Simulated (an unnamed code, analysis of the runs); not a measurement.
# linear Tl chain: one bond drawn out, part 3 of 4

How fast does the current decay across a gap in a linear Tl chain?

unnamed code; DFT LDA, plane waves, PAW; relaxation of a chain's period (the session's first sound run).

So far, conductance of the junction (G₀): step 4 (transmission, stretch of the bond -0.2 Å) 2.97; step 5 (stretch of the bond 0.3 Å) 2.94.

## (6) Landauer integrals

This step: Landauer integrals over the computed T(E), interpolated linearly between its energies (analysis of the runs above).

Conductance and thermopower are moments of T(E) over the thermal window; sliding the window along E stands for a gate that leaves T(E) rigid.

Numbers from this step:

| Item | Value |
| --- | --- |
| conductance at 300 K, interpolated from T(E) | 2.935 G₀ |
| thermopower at 300 K | -0.7321 μV/K |
| Lorenz number over L0 | 0.9735 |

T(E) held rigid; rough near sharp steps of T(E). Table of conductance at 300 K by shift of the leads' level:

shift of the leads' level (eV), log10 conductance at 300 K (G₀) and a bar from the least value:
```
    -1.35       -1.7 
    -1.25       -0.4 ###################
    -1.20       -0.1 ######################
    -1.10        0.0 #######################
    -1.05        0.0 ########################
    -0.95        0.0 ########################
    -0.85        0.0 ########################
    -0.80        0.0 ########################
    -0.70        0.0 ########################
    -0.60        0.0 ########################
    -0.55        0.0 ########################
    -0.45        0.0 ########################
    -0.40        0.0 ########################
    -0.30        0.0 ########################
    -0.20        0.2 ##########################
    -0.15        0.3 ############################
    -0.05        0.5 ##############################
     0.05        0.5 ##############################
     0.10        0.5 ##############################
     0.20        0.5 ##############################
     0.25        0.5 ##############################
     0.35        0.5 ##############################
     0.45        0.4 ##############################
     0.50        0.4 ##############################
     0.60        0.4 ##############################
     0.70        0.4 ##############################
     0.75        0.4 ##############################
     0.85        0.5 ##############################
     0.90        0.5 ##############################
     1.00        0.5 ##############################
     1.10        0.5 ##############################
     1.15        0.5 ##############################
     1.25        0.5 ##############################
     1.35        0.5 ##############################
     1.40        0.5 ##############################
     1.50        0.5 ##############################
     1.55        0.5 ##############################
     1.65        0.5 ##############################
```

T(E) held rigid; rough near sharp steps of T(E). Table of thermopower at 300 K by shift of the leads' level:

| shift of the leads' level (eV) | thermopower at 300 K (μV/K) |
| --- | --- |
| -1.35 | -418 |
| -1.25 | -124 |
| -1.15 | -11.9 |
| -1.05 | -0.983 |
| -0.95 | -0.236 |
| -0.85 | -0.114 |
| -0.75 | -0.0609 |
| -0.65 | -0.0307 |
| -0.50 | -0.00430 |
| -0.40 | -0.245 |
| -0.30 | -7.27 |
| -0.20 | -56.2 |
| -0.10 | -17.8 |
| 0.00 | -0.732 |
| 0.10 | 0.925 |
| 0.20 | 0.980 |
| 0.30 | 0.695 |
| 0.40 | 0.366 |
| 0.50 | 0.113 |
| 0.60 | -0.0438 |
| 0.70 | -0.124 |
| 0.80 | -0.153 |
| 0.95 | -0.149 |
| 1.05 | -0.132 |
| 1.15 | -0.112 |
| 1.25 | -0.0903 |
| 1.35 | -0.0670 |
| 1.45 | -0.0415 |
| 1.55 | -0.0126 |
| 1.65 | 0.0202 |

The two levels move by half the bias each and T(E) is held rigid. Table of current from the zero-bias T(E) by bias:

| bias (V) | current from the zero-bias T(E) (μA) |
| --- | --- |
| 0.000 | 0 |
| 0.100 | 22.7 |
| 0.200 | 45.0 |
| 0.300 | 66.0 |
| 0.400 | 84.2 |
| 0.500 | 100 |
| 0.600 | 115 |
| 0.700 | 130 |
| 0.800 | 145 |
| 0.900 | 159 |
| 1.000 | 174 |
| 1.100 | 189 |
| 1.200 | 204 |
| 1.300 | 218 |
| 1.400 | 233 |
| 1.500 | 248 |
| 1.600 | 263 |
| 1.700 | 277 |
| 1.800 | 292 |
| 1.900 | 307 |
| 2.000 | 322 |

By hand, Mott's formula: S = −(π²k²T/3e) d ln T/dE, and π²k²T/3e = 7.33 μV/K × eV at 300 K. The computed T is 2.94 at -0.075 eV and 2.93 at +0.065 eV, so d ln T/dE ≈ -0.0222 per eV and S ≈ 0.163 μV/K, against -0.732 from the integrals. The signs differ: ln T is not straight over the thermal window, so the sign is not firm.

The thermopower is -0.732 μV/K. The Lorenz ratio is 0.97, where the Wiedemann-Franz law gives 1. Moving the level by up to 0.1 eV either way gives -18 to 0.93 μV/K.

## (7) Transmission between the leads, stretch of the bond 0.7 Å

This step: DFT LDA, plane waves, PAW; transmission of a junction in a chain (unnamed code).

The bond is now opened by 0.7 Å, the other bonds kept.

The cell differs from the one that the last finished run ended in (c 35.232 → 35.632 Å).

File input.yaml:

```yaml
crystal:
  lattice:
    - [7.5, 0.0, 0.0]
    - [0.0, 7.5, 0.0]
    - [0.0, 0.0, 35.6322690513]
  atoms:
    - { symbol: Tl, position: [0.5, 0.5, 0.0] }
    - { symbol: Tl, position: [0.5, 0.5, 0.08169624] }
    - { symbol: Tl, position: [0.5, 0.5, 0.163392481] }
    - { symbol: Tl, position: [0.5, 0.5, 0.245088721] }
    - { symbol: Tl, position: [0.5, 0.5, 0.326784962] }
    - { symbol: Tl, position: [0.5, 0.5, 0.408481202] }
    - { symbol: Tl, position: [0.5, 0.5, 0.509822557] }
    - { symbol: Tl, position: [0.5, 0.5, 0.591518798] }
    - { symbol: Tl, position: [0.5, 0.5, 0.673215038] }
    - { symbol: Tl, position: [0.5, 0.5, 0.754911279] }
    - { symbol: Tl, position: [0.5, 0.5, 0.836607519] }
    - { symbol: Tl, position: [0.5, 0.5, 0.91830376] }
kpoints:
  mp_grid: { grid: [1, 1, 4] }
scf:
  occupations: { method: fermi_dirac, width: 0.05 }
hamiltonian:
  xc: lda
output:
  transmission:
    e_range: [-2, 2]
    de: 0.035
    kmesh: [1, 1]
    reduced_basis: true
    leads: [[11, 0]]
  dos: { projected: true, e_range: [-4, 3] }
  write_potential: true
  write_density: true
  volumetric_format: npy
```

Launch:

```console
> dft run input.yaml --threads 4 --pin off --max-ram 8192MiB --backend cpu --events-out ev --progress --plain --runs-dir out
```

Numbers of over 12 decimals in the logs are rounded to 6 here.

The program printed:

```text
[...]
Crystal: 12 atoms, lattice volume = 2004.315 Å³
Basis set: ecut = 420 eV, 39207 PW (Γ)
Bands: 94, of which v1, the nominal top of the filled ones, is band 78 counted from 1 (77 counted from 0)
Symmetry: 16 space group operations
[...]
k-points: 3 of 4
[...]
basis      : 497 plane waves across, 45 finite elements along
  points     : 1, standing for a mesh of 1 x 1
[...]
filled         : 17.2 meV over the level at which it is neutral
    channels       : 3.000000e0 a spin
[...]
junction   : crystal 0 to crystal 0, -1.46 to 31.27 Å
    transmission   : 2.672039e0 a spin
[...]
conductance    : 3.6165e14 S/m² at 300 K (3.6130e14 on every other energy)
[...]
resistance     : 3.4445e-4 Ω µm² beyond half of each lead's own
[key lines of the parts left out:]
SCF converged after 10 iterations
Free energy (F): -133741.673816 eV
Fermi energy:    -1.049695 eV
```

Run time: 35 s. Hardware: 4 threads of Arm Neoverse V1, shared host; peak memory 2.8 GiB.

The conductance is 2.63 G₀, with 3 channels a spin open in the lead. The conductance is 0.89 times that of the last run that gave one. The lead's Hamiltonian steps by 9.4 meV, which the program lets pass, though it counts in the error estimate.

## (8) Transmission, stretch of the bond 1.2 Å

The bond is now opened by 1.2 Å, the other bonds kept.

The cell differs from the one that the last finished run ended in (c 35.632 → 36.132 Å).

input.yaml, the sections that differ from step 7:

```yaml
crystal:
  lattice:
    - [7.5, 0.0, 0.0]
    - [0.0, 7.5, 0.0]
    - [0.0, 0.0, 36.1322690513]
  atoms:
    - { symbol: Tl, position: [0.5, 0.5, 0.0] }
    - { symbol: Tl, position: [0.5, 0.5, 0.080565724] }
    - { symbol: Tl, position: [0.5, 0.5, 0.161131448] }
    - { symbol: Tl, position: [0.5, 0.5, 0.241697172] }
    - { symbol: Tl, position: [0.5, 0.5, 0.322262897] }
    - { symbol: Tl, position: [0.5, 0.5, 0.402828621] }
    - { symbol: Tl, position: [0.5, 0.5, 0.516605655] }
    - { symbol: Tl, position: [0.5, 0.5, 0.597171379] }
    - { symbol: Tl, position: [0.5, 0.5, 0.677737103] }
    - { symbol: Tl, position: [0.5, 0.5, 0.758302828] }
    - { symbol: Tl, position: [0.5, 0.5, 0.838868552] }
    - { symbol: Tl, position: [0.5, 0.5, 0.919434276] }
# kpoints, scf, hamiltonian, output: as in step 7
```

The program printed:

```text
[...]
Crystal: 12 atoms, lattice volume = 2032.440 Å³
Basis set: ecut = 420 eV, 39801 PW (Γ)
Bands: 94, of which v1, the nominal top of the filled ones, is band 78 counted from 1 (77 counted from 0)
Symmetry: 16 space group operations
[...]
k-points: 3 of 4
[...]
basis      : 497 plane waves across, 45 finite elements along
  points     : 1, standing for a mesh of 1 x 1
[...]
filled         : 23.2 meV over the level at which it is neutral
    channels       : 3.000000e0 a spin
[...]
junction   : crystal 0 to crystal 0, -1.46 to 31.77 Å
    transmission   : 1.943696e0 a spin
[...]
conductance    : 2.5701e14 S/m² at 300 K (2.5630e14 on every other energy)
[...]
resistance     : 1.4703e-3 Ω µm² beyond half of each lead's own
[key lines of the parts left out:]
SCF converged after 12 iterations
Free energy (F): -133741.471166 eV
Fermi energy:    -1.067966 eV
```

Elapsed: 38 s, on 4 threads; peak memory 2.8 GiB.

The conductance is 1.87 G₀, with 3 channels a spin open in the lead. The conductance is 0.71 times that of the last run that gave one. The lead's Hamiltonian steps by 12.0 meV, which the program lets pass, though it counts in the error estimate.

## (9) The open system, stretch of the bond 1.8 Å

The bond is now opened by 1.8 Å, the other bonds kept.

The cell differs from the one that the last finished run ended in (c 36.132 → 36.732 Å).

File input.yaml:

```yaml
crystal:
  lattice:
    - [7.5, 0.0, 0.0]
    - [0.0, 7.5, 0.0]
    - [0.0, 0.0, 36.7322690513]
  atoms:
    - { symbol: Tl, position: [0.5, 0.5, 0.0] }
    - { symbol: Tl, position: [0.5, 0.5, 0.07924973] }
    - { symbol: Tl, position: [0.5, 0.5, 0.158499461] }
    - { symbol: Tl, position: [0.5, 0.5, 0.237749191] }
    - { symbol: Tl, position: [0.5, 0.5, 0.316998922] }
    - { symbol: Tl, position: [0.5, 0.5, 0.396248652] }
    - { symbol: Tl, position: [0.5, 0.5, 0.524501617] }
    - { symbol: Tl, position: [0.5, 0.5, 0.603751348] }
    - { symbol: Tl, position: [0.5, 0.5, 0.683001078] }
    - { symbol: Tl, position: [0.5, 0.5, 0.762250809] }
    - { symbol: Tl, position: [0.5, 0.5, 0.841500539] }
    - { symbol: Tl, position: [0.5, 0.5, 0.92075027] }
kpoints:
  mp_grid: { grid: [1, 1, 4] }
scf:
  occupations: { method: fermi_dirac, width: 0.05 }
hamiltonian:
  xc: lda
output:
  transmission:
    e_range: [-2, 2]
    de: 0.035
    kmesh: [1, 1]
    reduced_basis: true
    leads: [[11, 0]]
  dos: { projected: true, e_range: [-4, 3] }
  write_potential: true
  write_density: true
  volumetric_format: npy
  elf: true
```

The program printed:

```text
[...]
Crystal: 12 atoms, lattice volume = 2066.190 Å³
Basis set: ecut = 420 eV, 40347 PW (Γ)
Bands: 94, of which v1, the nominal top of the filled ones, is band 78 counted from 1 (77 counted from 0)
Symmetry: 16 space group operations
[...]
k-points: 3 of 4
[...]
basis      : 497 plane waves across, 46 finite elements along
  points     : 1, standing for a mesh of 1 x 1
[...]
filled         : 28.1 meV over the level at which it is neutral
    channels       : 3.000000e0 a spin
[...]
junction   : crystal 0 to crystal 0, -1.46 to 32.37 Å
    transmission   : 9.666596e-1 a spin
[...]
conductance    : 1.2594e14 S/m² at 300 K (1.2538e14 on every other energy)
[...]
resistance     : 5.5194e-3 Ω µm² beyond half of each lead's own
[key lines of the parts left out:]
SCF converged after 13 iterations
Free energy (F): -133741.325880 eV
Fermi energy:    -1.096200 eV
```

The job ended after 39 s (4 threads; peak memory 2.9 GiB).

Table of transmission, one spin by energy, zero at the Fermi level:

| energy (eV) | transmission, one spin |
| --- | --- |
| -2.00 | 0 |
| -1.90 | 0 |
| -1.79 | 0 |
| -1.69 | 0 |
| -1.58 | 0 |
| -1.48 | 0 |
| -1.37 | 0 |
| -1.23 | 0.0526 |
| -1.12 | 0.129 |
| -1.02 | 0.197 |
| -0.92 | 0.255 |
| -0.81 | 0.303 |
| -0.70 | 0.342 |
| -0.60 | 0.373 |
| -0.49 | 0.397 |
| -0.39 | 0.415 |
| -0.28 | 0.427 |
| -0.18 | 0.445 |
| -0.07 | 0.797 |
| -0.01 | 0.967 |
| 0.07 | 0.869 |
| 0.17 | 0.721 |
| 0.28 | 0.657 |
| 0.38 | 0.635 |
| 0.48 | 0.631 |
| 0.59 | 0.639 |
| 0.69 | 0.652 |
| 0.80 | 0.669 |
| 0.91 | 0.688 |
| 1.01 | 0.709 |
| 1.11 | 0.731 |
| 1.22 | 0.754 |
| 1.36 | 0.786 |
| 1.47 | 0.810 |
| 1.57 | 0.836 |
| 1.68 | 0.862 |
| 1.78 | 0.890 |
| 1.89 | 0.922 |
| 1.99 | 0.963 |

The conductance is 0.914 G₀, with 3 channels a spin open in the lead. The conductance is 0.49 times that of the last run that gave one. The lead's Hamiltonian steps by 13.7 meV, which the program lets pass, though it counts in the error estimate. The largest term of the program's error estimate is 5 %.

## (10) Landauer integrals

This step: Landauer integrals over the computed T(E), interpolated linearly between its energies (analysis of the runs above).

Numbers from this step:

```yaml
conductance_at_300_k_interpolated_from_t_e: 0.9100 G₀
thermopower_at_300_k: -2.940 μV/K
lorenz_number_over_l0: 0.8732
```

T(E) held rigid; rough near sharp steps of T(E). Conductance at 300 K against shift of the leads' level:

| shift of the leads' level (eV) | conductance at 300 K (G₀) |
| --- | --- |
| -1.30 | 0.0132 |
| -1.15 | 0.111 |
| -1.00 | 0.207 |
| -0.90 | 0.261 |
| -0.75 | 0.325 |
| -0.60 | 0.372 |
| -0.45 | 0.405 |
| -0.30 | 0.426 |
| -0.20 | 0.459 |
| -0.05 | 0.841 |
| 0.10 | 0.815 |
| 0.25 | 0.673 |
| 0.40 | 0.635 |
| 0.55 | 0.636 |
| 0.65 | 0.646 |
| 0.80 | 0.669 |
| 0.95 | 0.697 |
| 1.10 | 0.728 |
| 1.25 | 0.761 |
| 1.35 | 0.784 |
| 1.50 | 0.819 |
| 1.65 | 0.856 |

T(E) held rigid; rough near sharp steps of T(E). Table of thermopower at 300 K by shift of the leads' level:

| shift of the leads' level (eV) | thermopower at 300 K (μV/K) |
| --- | --- |
| -1.30 | -206 |
| -1.15 | -46.2 |
| -1.00 | -20.5 |
| -0.90 | -13.8 |
| -0.75 | -8.30 |
| -0.60 | -5.12 |
| -0.45 | -3.14 |
| -0.30 | -2.75 |
| -0.20 | -15.4 |
| -0.05 | -20.0 |
| 0.10 | 11.7 |
| 0.25 | 5.58 |
| 0.40 | 0.998 |
| 0.55 | -0.852 |
| 0.65 | -1.45 |
| 0.80 | -1.90 |
| 0.95 | -2.07 |
| 1.10 | -2.13 |
| 1.25 | -2.15 |
| 1.35 | -2.15 |
| 1.50 | -2.15 |
| 1.65 | -2.18 |

The two levels move by half the bias each and T(E) is held rigid. Table of current from the zero-bias T(E) by bias:

| bias (V) | current from the zero-bias T(E) (μA) |
| --- | --- |
| 0.000 | 0 |
| 0.100 | 6.92 |
| 0.200 | 13.2 |
| 0.300 | 18.5 |
| 0.400 | 23.3 |
| 0.500 | 27.6 |
| 0.600 | 31.9 |
| 0.700 | 36.0 |
| 0.800 | 40.1 |
| 0.900 | 44.1 |
| 1.000 | 48.1 |
| 1.100 | 52.1 |
| 1.200 | 56.0 |
| 1.300 | 60.0 |
| 1.400 | 63.8 |
| 1.500 | 67.7 |
| 1.600 | 71.5 |
| 1.700 | 75.2 |
| 1.800 | 78.9 |
| 1.900 | 82.6 |
| 2.000 | 86.2 |

The thermopower is -2.94 μV/K. The Lorenz ratio is 0.87, where the Wiedemann-Franz law gives 1. Moving the level by up to 0.1 eV either way gives -33 to 12 μV/K.

## (11) The open system, stretch of the bond 2.5 Å

This step: DFT LDA, plane waves, PAW; transmission of a junction in a chain (unnamed code).

The bond is now opened by 2.5 Å, the other bonds kept.

The cell differs from the one that the last finished run ended in (c 36.732 → 37.432 Å).

File input.yaml:

```yaml
crystal:
  lattice:
    - [7.5, 0.0, 0.0]
    - [0.0, 7.5, 0.0]
    - [0.0, 0.0, 37.4322690513]
  atoms:
    - { symbol: Tl, position: [0.5, 0.5, 0.0] }
    - { symbol: Tl, position: [0.5, 0.5, 0.077767725] }
    - { symbol: Tl, position: [0.5, 0.5, 0.155535451] }
    - { symbol: Tl, position: [0.5, 0.5, 0.233303176] }
    - { symbol: Tl, position: [0.5, 0.5, 0.311070902] }
    - { symbol: Tl, position: [0.5, 0.5, 0.388838627] }
    - { symbol: Tl, position: [0.5, 0.5, 0.533393648] }
    - { symbol: Tl, position: [0.5, 0.5, 0.611161373] }
    - { symbol: Tl, position: [0.5, 0.5, 0.688929098] }
    - { symbol: Tl, position: [0.5, 0.5, 0.766696824] }
    - { symbol: Tl, position: [0.5, 0.5, 0.844464549] }
    - { symbol: Tl, position: [0.5, 0.5, 0.922232275] }
kpoints:
  mp_grid: { grid: [1, 1, 4] }
scf:
  occupations: { method: fermi_dirac, width: 0.05 }
hamiltonian:
  xc: lda
output:
  transmission:
    e_range: [-2, 2]
    de: 0.035
    kmesh: [1, 1]
    reduced_basis: true
    leads: [[11, 0]]
  dos: { projected: true, e_range: [-4, 3] }
  write_potential: true
  write_density: true
  volumetric_format: npy
```

The program printed:

```text
[...]
Crystal: 12 atoms, lattice volume = 2105.565 Å³
Basis set: ecut = 420 eV, 41173 PW (Γ)
Bands: 94, of which v1, the nominal top of the filled ones, is band 78 counted from 1 (77 counted from 0)
Symmetry: 16 space group operations
[...]
k-points: 3 of 4
[...]
basis      : 497 plane waves across, 47 finite elements along
  points     : 1, standing for a mesh of 1 x 1
[...]
filled         : 29.9 meV over the level at which it is neutral
    channels       : 3.000000e0 a spin
[...]
junction   : crystal 0 to crystal 0, -1.46 to 33.07 Å
    transmission   : 3.173111e-1 a spin
[...]
conductance    : 4.1584e13 S/m² at 300 K (4.1399e13 on every other energy)
[...]
resistance     : 2.1627e-2 Ω µm² beyond half of each lead's own
[key lines of the parts left out:]
SCF converged after 13 iterations
Free energy (F): -133741.248946 eV
Fermi energy:    -1.129998 eV
```

Run time: 38 s. Hardware: 4 threads; peak memory 2.9 GiB; 2.3 min of CPU time.

Table of transmission, one spin by energy, zero at the Fermi level:

energy (eV), transmission, one spin and a bar:
```
   -2.000      0.000 
   -1.790      0.000 
   -1.615      0.000 
   -1.405      0.000 
   -1.195      0.019 #
   -0.985      0.059 ###
   -0.810      0.092 #####
   -0.600      0.127 #######
   -0.390      0.154 ########
   -0.215      0.170 #########
   -0.005      0.317 #################
    0.205      0.252 #############
    0.415      0.250 #############
    0.590      0.264 ##############
    0.800      0.290 ###############
    1.010      0.323 #################
    1.185      0.358 ###################
    1.395      0.409 ######################
    1.605      0.475 #########################
    1.815      0.565 ##############################
```

The conductance is 0.302 G₀, with 3 channels a spin open in the lead. The conductance is 0.33 times that of the last run that gave one. The lead's Hamiltonian steps by 14.9 meV, which the program lets pass, though it counts in the error estimate.

## (12) Transmission, stretch of the bond 3.3 Å

The bond is now opened by 3.3 Å, the other bonds kept.

The cell differs from the one that the last finished run ended in (c 37.432 → 38.232 Å).

input.yaml, the sections that differ from step 11:

```yaml
crystal:
  lattice:
    - [7.5, 0.0, 0.0]
    - [0.0, 7.5, 0.0]
    - [0.0, 0.0, 38.2322690513]
  atoms:
    - { symbol: Tl, position: [0.5, 0.5, 0.0] }
    - { symbol: Tl, position: [0.5, 0.5, 0.076140457] }
    - { symbol: Tl, position: [0.5, 0.5, 0.152280913] }
    - { symbol: Tl, position: [0.5, 0.5, 0.22842137] }
    - { symbol: Tl, position: [0.5, 0.5, 0.304561826] }
    - { symbol: Tl, position: [0.5, 0.5, 0.380702283] }
    - { symbol: Tl, position: [0.5, 0.5, 0.543157261] }
    - { symbol: Tl, position: [0.5, 0.5, 0.619297717] }
    - { symbol: Tl, position: [0.5, 0.5, 0.695438174] }
    - { symbol: Tl, position: [0.5, 0.5, 0.77157863] }
    - { symbol: Tl, position: [0.5, 0.5, 0.847719087] }
    - { symbol: Tl, position: [0.5, 0.5, 0.923859543] }
# kpoints, scf, hamiltonian, output: as in step 11
```

The program printed:

```text
[...]
Crystal: 12 atoms, lattice volume = 2150.565 Å³
Basis set: ecut = 420 eV, 42063 PW (Γ)
Bands: 94, of which v1, the nominal top of the filled ones, is band 78 counted from 1 (77 counted from 0)
Symmetry: 16 space group operations
[...]
k-points: 3 of 4
[...]
basis      : 497 plane waves across, 48 finite elements along
  points     : 1, standing for a mesh of 1 x 1
[...]
filled         : 30.1 meV over the level at which it is neutral
    channels       : 3.000000e0 a spin
[...]
junction   : crystal 0 to crystal 0, -1.46 to 33.87 Å
    transmission   : 7.481710e-2 a spin
[...]
conductance    : 9.9578e12 S/m² at 300 K (9.9268e12 on every other energy)
[...]
resistance     : 9.8003e-2 Ω µm² beyond half of each lead's own
[key lines of the parts left out:]
SCF converged after 13 iterations
Free energy (F): -133741.217091 eV
Fermi energy:    -1.168667 eV
```

Wall time 38 s (4 threads); peak memory 3 GiB; 2.3 min of CPU time.

The transmission, one spin by energy, zero at the Fermi level:

energy (eV), transmission, one spin and a bar:
```
   -2.000      0.000 
   -1.790      0.000 
   -1.615      0.000 
   -1.405      0.000 
   -1.195      0.003 
   -0.985      0.012 #
   -0.810      0.020 ##
   -0.600      0.030 ###
   -0.390      0.039 ###
   -0.215      0.045 ####
   -0.005      0.075 ######
    0.205      0.069 ######
    0.415      0.076 #######
    0.590      0.085 #######
    0.800      0.101 #########
    1.010      0.123 ###########
    1.185      0.147 #############
    1.395      0.187 ################
    1.605      0.248 #####################
    1.815      0.346 ##############################
```

The conductance is 0.0723 G₀, with 3 channels a spin open in the lead. The conductance is 0.24 times that of the last run that gave one. The lead's Hamiltonian steps by 15.4 meV, which the program lets pass, though it counts in the error estimate.

[end of part 3 of 4]

[Logs are printed without paths, hosts, clocks, repeated set-up lines and the standing remarks that a program may print on its own settings, such as how far it seeks lower states.]

[Hosts, paths, dates, database ids (printed as entryN), source tags and the programs' standing remarks are cut or masked in the printed files.]
